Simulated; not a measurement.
# 1T-TiSSe bilayer (AB) in a perpendicular field

Wanted: the out-of-plane response of the 1T-TiSSe bilayer (AB). A positive field points along +c.

Program: an electronic-structure code. Level of theory: plane-wave DFT, PBE-D4, built-in PAW, in the first sound run; inputs show where later runs differ. Results are calculated unless marked as measured.

This is a report of a sequence of runs, with most program output left out.

### 1. Starting point

The cell holds 6 atoms: 2 Se, 2 Ti and 2 S. Cell: a = 3.475 Å, b = 3.475 Å, c = 50.160 Å, α = 90.0°, β = 90.0°, γ = 120.0°. Regions: layer 1: 1T-TiSSe, 3 atoms (1 Se, 1 Ti and 1 S); layer 2: 1T-TiSSe, 3 atoms (1 Se, 1 Ti and 1 S). Vacuum lies along c.

### 2. Relaxation

The starting cell is a guess, so the in-plane lattice and the atoms are relaxed first, with the slab cut off from its images along the normal.

input.yaml

```yaml
crystal:
  lattice:
    - [3.475, 0.0, 0.0]
    - [-1.7375, 3.0094382782, 0.0]
    - [0.0, 0.0, 50.1596228982]
  atoms:
    - { symbol: Se, position: [0.6666666667, 0.3333333333, 0.4047079868] }
    - { symbol: Ti, position: [0.0, 0.0, 0.4395275677] }
    - { symbol: S, position: [0.3333333333, 0.6666666667, 0.4695970601] }
    - { symbol: Se, position: [0.0, 0.0, 0.5304029399] }
    - { symbol: Ti, position: [0.3333333333, 0.6666666667, 0.5652225208] }
    - { symbol: S, position: [0.6666666667, 0.3333333333, 0.5952920132] }
  periodic: [true, true, false]
kpoints:
  mp_grid: { grid: [12, 12, 1] }
hamiltonian:
  xc: pbe
  dispersion: d4
scf:
  occupations: { method: fermi_dirac, width: 0.05 }
  convergence: { dr2_threshold: 1.0e-09 }
relax:
  f_tol: 0.004
  max_steps: 90
  cell: {}
output:
  write_potential: true
  write_density: true
  volumetric_format: npy
```

Run with:

```bash
$ dft run input.yaml --threads 4 --pin off --max-ram 6144MiB --backend cpu --events-out ev --progress --plain --runs-dir out
```

It took 41 s on 4 threads of Intel Xeon Platinum 8488C (Sapphire Rapids), shared host; peak memory 1.2 GiB.

Step by step:

```
step  energy less that of the first step (eV)  largest force component (eV/Å)  volume (Å³)
   1                                   0.0000                          1.6853       524.56
   2                                  -0.4275                          0.8759       519.32
   3                                  -0.5091                          0.1887       514.59
   4                                  -0.5122                          0.0716       513.37
   5                                  -0.5128                          0.0033       513.54
  6*                                  -0.5126                          0.0032       513.54
```

Relaxation steps marked * repeat the geometry before them on a plane-wave basis chosen anew for their cell, so energy and pressure can jump there.

Forces are held to the 6 operations that the run works with; a distortion that breaks them can't arise in this run.

```
cell as run  before  after  change
      a (Å)   3.475  3.438  -1.1 %
      b (Å)   3.475  3.438  -1.1 %
```

The atoms that moved most (Å, along periodic axes as changes of fractional coordinates times the final cell, across vacuum about the mean position):

```
atom     dx     dy      dz  length
  S6  0.000  0.000  -0.258   0.258
 Se1  0.000  0.000   0.243   0.243
 Ti2  0.000  0.000   0.127   0.127
 Ti5  0.000  0.000  -0.097   0.097
  S3  0.000  0.000  -0.036   0.036
 Se4  0.000  0.000   0.022   0.022
```

The relaxed structure:

```xyz
6
Lattice="3.4383 0.0000 0.0000 -1.7191 2.9777 0.0000 0.0000 0.0000 50.1596" Properties=species:S:1:pos:R:3
Se    1.7191    0.9926   20.5425
Ti    0.0000    0.0000   22.1732
S     0.0000    1.9851   23.5188
Se    0.0000    0.0000   26.6267
Ti    0.0000    1.9851   28.2540
S     1.7191    0.9926   29.6019
```

This step gave:

- energy at zero smearing: -17750.5455 eV

The lattice constant a goes from 3.475 to 3.438 Å.

### 3. Single point, field 0

A sawtooth potential applies the field, turning back in the middle of the vacuum. With the dipole correction the typed value is the field outside the slab. The induced dipole is small, so the SCF threshold is tight.

The cell differs from the one that the last finished run ended in (c 50.160 → 27.059 Å).

input.yaml

```yaml
crystal:
  lattice:
    - [3.4382975088, 0.0, 0.0]
    - [-1.7191487544, 2.9776529884, 0.0]
    - [0.0, 0.0, 27.0593710915]
  atoms:
    - { symbol: Se, position: [0.6666666667, 0.3333333333, 0.3326019651] }
    - { symbol: Ti, position: [0.0, 0.0, 0.3928636081] }
    - { symbol: S, position: [0.3333333333, 0.6666666667, 0.4425933158] }
    - { symbol: Se, position: [0.0, 0.0, 0.5574472703] }
    - { symbol: Ti, position: [0.3333333333, 0.6666666667, 0.6175841577] }
    - { symbol: S, position: [0.6666666667, 0.3333333333, 0.6673980349] }
kpoints:
  mp_grid: { grid: [18, 18, 1] }
  band_path:
    path: [[0, 0, 0], [0.5, 0, 0], [0.33333333, 0.33333333, 0], [0, 0, 0]]
    npoints: 16
hamiltonian:
  xc: pbe
  dispersion: d4
scf:
  occupations: { method: fermi_dirac, width: 0.05 }
  convergence: { dr2_threshold: 1.0e-10 }
efield:
  axis: 3
  dipole_correction: true
  ramp_position: 0.97
  ramp_width: 0.06
  amplitude: 0
output:
  dos: { projected: true, e_range: [-6, 5] }
  bader: true
  write_potential: true
  write_density: true
  volumetric_format: npy
  elf: true
```

Run time: 27 s. Hardware: 4 threads; peak memory 1 GiB.

Numbers from this step:

```
energy at zero smearing        : -17750.5436 eV
work function, upper face      : 5.484 eV
work function, lower face      : 5.399 eV
dipole along the normal        : -0.004808 e·Å
step between the vacuum levels : 0.08498 eV
```

Running mean over a fixed 2.7 Å (it still follows the layers) of the planar mean; the ramp of the sawtooth is left out. Table of electron's electrostatic potential energy less the Fermi level by z:

```
z (Å)  electron's electrostatic potential energy less the Fermi level (eV)
    4                                                                 5.40
    5                                                                 5.40
    6                                                                 5.36
    7                                                                 4.52
    8                                                                 1.29
    9                                                                -2.61
   10                                                                -6.08
   11                                                                -7.05
   12                                                                -3.99
   13                                                                0.244
   14                                                                0.984
   15                                                                -2.27
   16                                                                -5.96
   17                                                                -7.03
   18                                                                -4.34
   19                                                                0.598
   20                                                                 4.70
   21                                                                 5.45
   22                                                                 5.48
   23                                                                 5.48
```

The density of states has structure finer than the step of the table below, so its rows give means over 0.25 eV, whole bins alone (the curve runs from -6 to 1.99 eV). Peaks (eV: height): -4.260: 14.3, -4.180: 15.3, -2.990: 13.7, -2.660: 26.1, -1.920: 10.4, 1.470: 37.2, 1.720: 19.8.

Density of states against energy, zero at the Fermi level; means over each step:

```
energy (eV)  density of states (states/eV a cell)
      -5.75                                     0
      -5.50                                0.0236
      -5.25                                  1.32
      -5.00                                  2.55
      -4.75                                  3.45
      -4.50                                  4.48
      -4.25                                  9.01
      -4.00                                  6.16
      -3.75                                  3.24
      -3.50                                  3.26
      -3.25                                  4.93
      -3.00                                  7.65
      -2.75                                  13.2
      -2.50                                  4.22
      -2.25                                  4.40
      -2.00                                  5.99
      -1.75                                  5.41
      -1.50                                  4.61
      -1.25                                  5.47
      -1.00                                  3.76
      -0.75                                  1.99
      -0.50                                 0.935
      -0.25                                 0.624
       0.00                                  1.30
       0.25                                  3.04
       0.50                                  4.97
       0.75                                  5.43
       1.00                                  2.65
       1.25                                  5.26
       1.50                                  14.4
       1.75                                  11.3
```

Projected DOS per atom over height of the atomic layer and energy from the Fermi level. Layers: Se Ti S Se Ti S from below.

Values in states/eV, 22 rows by 6 columns, each cell a mean:
```
0.40 3.46 0.22 0.35 3.41 0.22
0.70 4.62 0.39 0.69 4.57 0.40
0.27 1.11 0.17 0.28 1.19 0.18
0.24 2.17 0.24 0.24 2.19 0.25
0.15 1.42 0.21 0.15 1.43 0.22
0.11 0.49 0.10 0.10 0.47 0.11
0.15 0.16 0.06 0.15 0.15 0.06
0.47 0.28 0.19 0.48 0.23 0.23
1.17 0.40 0.54 1.25 0.41 0.56
1.37 0.39 0.69 1.31 0.39 0.65
1.58 0.45 0.78 1.53 0.44 0.77
1.25 0.47 0.74 1.21 0.43 0.51
0.69 1.11 1.38 0.86 1.41 1.93
1.34 1.43 2.04 1.04 1.27 2.01
0.73 0.65 1.07 0.57 0.58 1.04
0.37 0.34 0.63 0.42 0.40 0.81
1.44 0.64 1.21 1.13 0.60 1.33
0.89 0.57 1.51 1.28 0.65 1.38
0.35 0.49 1.06 0.51 0.45 0.76
0.27 0.31 0.51 0.33 0.29 0.40
0.04 0.04 0.07 0.04 0.04 0.04
0.00 0.00 0.00 0.00 0.00 0.00
```
Columns: height of the atomic layer (Å) from 9 to 18.1 (not evenly spaced); rows upwards: energy from the Fermi level (eV) from -5.96 to 1.96.

Electronic bands along the path, in eV, zero at the Fermi level:

```
  point  band 31  band 32  band 33  band 34  band 35  band 36  band 37  band 38
      Γ     0.37     0.37     0.43     0.43     0.46     0.46     0.48     0.48
halfway    -1.31    -1.06    -0.93    -0.87     0.28     0.40     1.47     1.51
      M    -2.09    -1.94    -1.16    -1.06    -0.07     0.07     1.47     1.47
halfway    -2.32    -2.22    -2.16    -1.93     0.64     0.75     1.51     1.53
      K    -2.49    -2.35    -2.35    -2.25     1.16     1.17     1.41     1.45
halfway    -1.81    -1.65    -1.17    -1.15     0.69     0.71     1.16     1.35
      Γ     0.37     0.37     0.43     0.43     0.46     0.46     0.48     0.48
```

Electrostatic potential energy in the ca plane at fractional y = 0.000, with atoms of Ti and Se within 0.2 Å of it. With pseudopotentials it is smooth inside the atoms' cores, unlike the true potential.

Ten even steps from '0' (-27 eV) to '9' (6 eV), each cell a mean:
```
99999999999999999999872000058999985355348899
99999999999999999999885100378999997322368888
99999999999999999988887656788899999766777778
99999999999999999986678888877899999998876567
99999999999999999986578888877789999999876566
99999999999999999987778777777899999888877677
99999999999999999998887423678999998633578788
99999999999999999999873000168999996244258889
99999999999999999999871000058999984366348999
```
Columns run along c (16.0 Å, from fractional 0.07 to 0.66 of the cell; values clipped at the 3rd and 97th percentile), rows up along a (3.4 Å). Atoms in or near the plane, at fractional coordinates: Ti at (0.39, 0.00), Se at (0.56, 0.00).

Valence density in the ca plane at fractional y = 0.000, with atoms of Ti and Se within 0.2 Å of it. It is the smooth field of the valence electrons, not physical close to the nuclei.

Values in e/Å³, 5 rows by 16 columns, each cell a mean:
```
 0  0  0  0  0  0  0  0  3  3  0  0  1  8  1  0
 0  0  0  0  0  0  0  0  0  0  0  0  0  0  0  0
 0  0  0  0  0  0  0  0  0  0  0  0  0  0  0  0
 0  0  0  0  0  0  0  0  1  1  0  0  0  1  0  0
 0  0  0  0  0  0  0  0  4  4  0  0  1 15  1  0
```
Columns run along c (16.0 Å, from fractional 0.07 to 0.66 of the cell), rows up along a (3.4 Å). Atoms in or near the plane, at fractional coordinates: Ti at (0.39, 0.00), Se at (0.56, 0.00).

ELF in the ca plane at fractional y = 0.000, with atoms of Ti and Se within 0.2 Å of it. It is the smooth field of the valence electrons, not physical close to the nuclei.

Ten even steps from '0' (0.00) to '9' (0.87), each cell a mean:
```
00000000000000000001113635510100289843786311
00000000000000000134432465224310169988885212
00000000000000013567774111368751026888852115
00000000000000125788886323789873001244310126
00000000000000136788887424789974000122210126
00000000000000024678875212588862013567631025
00000000000000001346652232246530048998873113
00000000000000000012312666412100179976886311
00000000000000000001103513510000299832687310
```
Columns run along c (16.0 Å, from fractional 0.07 to 0.66 of the cell), rows up along a (3.4 Å). Atoms in or near the plane, at fractional coordinates: Ti at (0.39, 0.00), Se at (0.56, 0.00).

The work function of the upper face is 5.48 eV.

### 4. Single point, field 0.1 V/Å

input.yaml, as its differences from that of step 3:

```diff
@@ -28,6 +28,4 @@
   ramp_width: 0.06
-  amplitude: 0
+  amplitude: 0.1
 output:
-  dos: { projected: true, e_range: [-6, 5] }
-  bader: true
   write_potential: true
@@ -35,2 +33 @@
   volumetric_format: npy
-  elf: true
```

Elapsed: 12 s, on 4 threads; peak memory 0.96 GiB; 46 s of CPU time.

The dipole is 0.0577 e·Å, 0.0625 e·Å from its value without field.

### 5. Single point, field -0.1 V/Å

input.yaml, as its differences from that of step 4:

```diff
@@ -28,3 +28,3 @@
   ramp_width: 0.06
-  amplitude: 0.1
+  amplitude: -0.1
 output:
```

Wall time 14 s (4 threads); peak memory 0.93 GiB.

The dipole is -0.0673 e·Å, -0.0625 e·Å from its value without field.

### 6. Atoms held, field 0.2 V/Å

input.yaml, as its differences from that of step 5:

```diff
@@ -28,3 +28,3 @@
   ramp_width: 0.06
-  amplitude: -0.1
+  amplitude: 0.2
 output:
```

Wall time 12 s (4 threads); peak memory 0.96 GiB.

The dipole is 0.120 e·Å, 0.125 e·Å from its value without field.

### 7. Atoms held, field -0.2 V/Å

input.yaml, as its differences from that of step 6:

```diff
@@ -28,3 +28,3 @@
   ramp_width: 0.06
-  amplitude: 0.2
+  amplitude: -0.2
 output:
```

Run time: 11 s. Hardware: 4 threads; peak memory 0.95 GiB.

The dipole is -0.130 e·Å, -0.125 e·Å from its value without field.

### 8. Single point, field 0.35 V/Å

input.yaml, as its differences from that of step 7:

```diff
@@ -28,4 +28,6 @@
   ramp_width: 0.06
-  amplitude: -0.2
+  amplitude: 0.35
 output:
+  dos: { projected: true, e_range: [-6, 5] }
+  bader: true
   write_potential: true
@@ -33 +35,2 @@
   volumetric_format: npy
+  elf: true
```

It took 29 s on 4 threads; peak memory 0.98 GiB.

The dipole is 0.214 e·Å, 0.219 e·Å from its value without field.

### 9. Response, atoms held

This step: plane-wave DFT, PBE-D4, built-in PAW; response to a field along the normal, atoms held.

The dipoles give the slope, and the difference of two potentials shows where the field is screened.

This step gave:

- equivalent conductor thickness p/(ε₀AE): 11.04 Å
- distance between the outer atoms: 9.059 Å

Table of dipole of the cell by applied field:

```
applied field (V/Å)  dipole of the cell (e·Å)
             -0.200                    -0.130
             -0.100                   -0.0673
              0.000                  -0.00481
              0.100                    0.0577
              0.200                     0.120
              0.350                     0.214
```

Local field over the applied field, running mean. From the potentials at -0.1 and 0.1 V/Å; running mean over 2.5 Å. The local field over applied field by z:

```
z (Å)  local field over applied field
    5                           0.996
    6                           0.964
    7                           0.798
    8                           0.463
    9                           0.138
   10                          0.0249
   11                          0.0140
   12                          0.0230
   13                          0.0279
   14                          0.0250
   15                          0.0117
   16                          0.0149
   17                          0.0317
   18                           0.153
   19                           0.483
   20                           0.822
   21                           0.974
   22                           0.997
```

Electrons, planar mean, per unit field. The induced electron density by z:

```
z (Å)  induced electron density (e/Å³ per V/Å)
  4.5                                   5.6e-6
  5.0                                   1.8e-5
  5.5                                   5.6e-5
  6.0                                   1.7e-4
  6.5                                   4.6e-4
  7.0                                  0.00117
  7.5                                  0.00254
  8.0                                  0.00354
  8.5                                  0.00181
  9.0                                   8.6e-4
  9.5                                   8.1e-4
 10.0                                  -4.0e-4
 10.5                                  -4.0e-4
 11.0                                   1.9e-5
 11.5                                   2.8e-4
 12.0                                   1.1e-4
 12.5                                  -3.0e-4
 13.0                                  -2.9e-4
 13.5                                   4.4e-5
 14.0                                   3.5e-4
 14.5                                   2.5e-4
 15.0                                  -6.5e-5
 15.5                                  -4.9e-5
 16.0                                  -4.3e-4
 16.5                                   1.3e-4
 17.0                                   5.2e-4
 17.5                                  -5.8e-4
 18.0                                  -6.9e-4
 18.5                                 -0.00225
 19.0                                 -0.00381
 19.5                                 -0.00238
 20.0                                  -9.8e-4
 20.5                                  -3.5e-4
 21.0                                  -1.1e-4
 21.5                                  -3.6e-5
 22.0                                  -1.1e-5
 22.5                                  -3.2e-6
```

By hand: between -0.1 and 0.1 V/Å the dipole changes by 0.1249 e·Å, a slope of 0.6247 e·Å²/V. A perfect conductor of thickness t has p = ε₀AEt, so t = 180.95 × 0.6247 / 10.238 = 11.04 Å (e/ε₀ = 180.95 V·Å, A in Å²).

The induced dipole is that of a conductor 11.04 Å thick.

### 10. Relaxing in the field, field 0.1 V/Å

This step: plane-wave DFT, PBE-D4, built-in PAW.

Now the atoms may follow the field. A weak field makes forces of meV/Å to tens of meV/Å, so the force tolerance is set well below the usual one.

input.yaml, the sections that differ from step 8:

```yaml
kpoints:
  mp_grid: { grid: [12, 12, 1] }
efield:
  axis: 3
  dipole_correction: true
  ramp_position: 0.97
  ramp_width: 0.06
  amplitude: 0.1
relax:
  f_tol: 0.001
  max_steps: 60
output:
  write_potential: true
  write_density: true
  volumetric_format: npy
# crystal, hamiltonian, scf: as in step 8
```

It took 14 s on 4 threads; peak memory 0.78 GiB.

Hardly anything moved in the relaxation; the energy changed by under 0.2 meV an atom.

This step gave:

```yaml
energy_at_zero_smearing: -17750.5497 eV
dipole_along_the_normal: 0.05807 e·Å
```

The relaxation took 5 steps and lowered the energy by 1.8e-5 eV; the largest force on the free atoms ends at 4.7e-4 eV/Å.

The dipole is 0.0581 e·Å, 0.0629 e·Å from its value without field.

[end of part 1 of 2]

[Logs are printed without paths, hosts, clocks, repeated set-up lines and the standing remarks that a program may print on its own settings, such as how far it seeks lower states.]

[Hosts, paths, dates, database ids (printed as entryN), source tags and the programs' standing remarks are cut or masked in the printed files.]

[Maps of the electrostatic potential energy from the program leave out the sawtooth potential of an applied field or a dipole correction, so their vacuum need not be flat; planar profiles and work functions include it.]

[The density of states shown here was stored with 400 of the rows of the run's finer table, so its peaks can read low, often by over a quarter, or be missed, and its means over a window can be off by a tenth or more.]
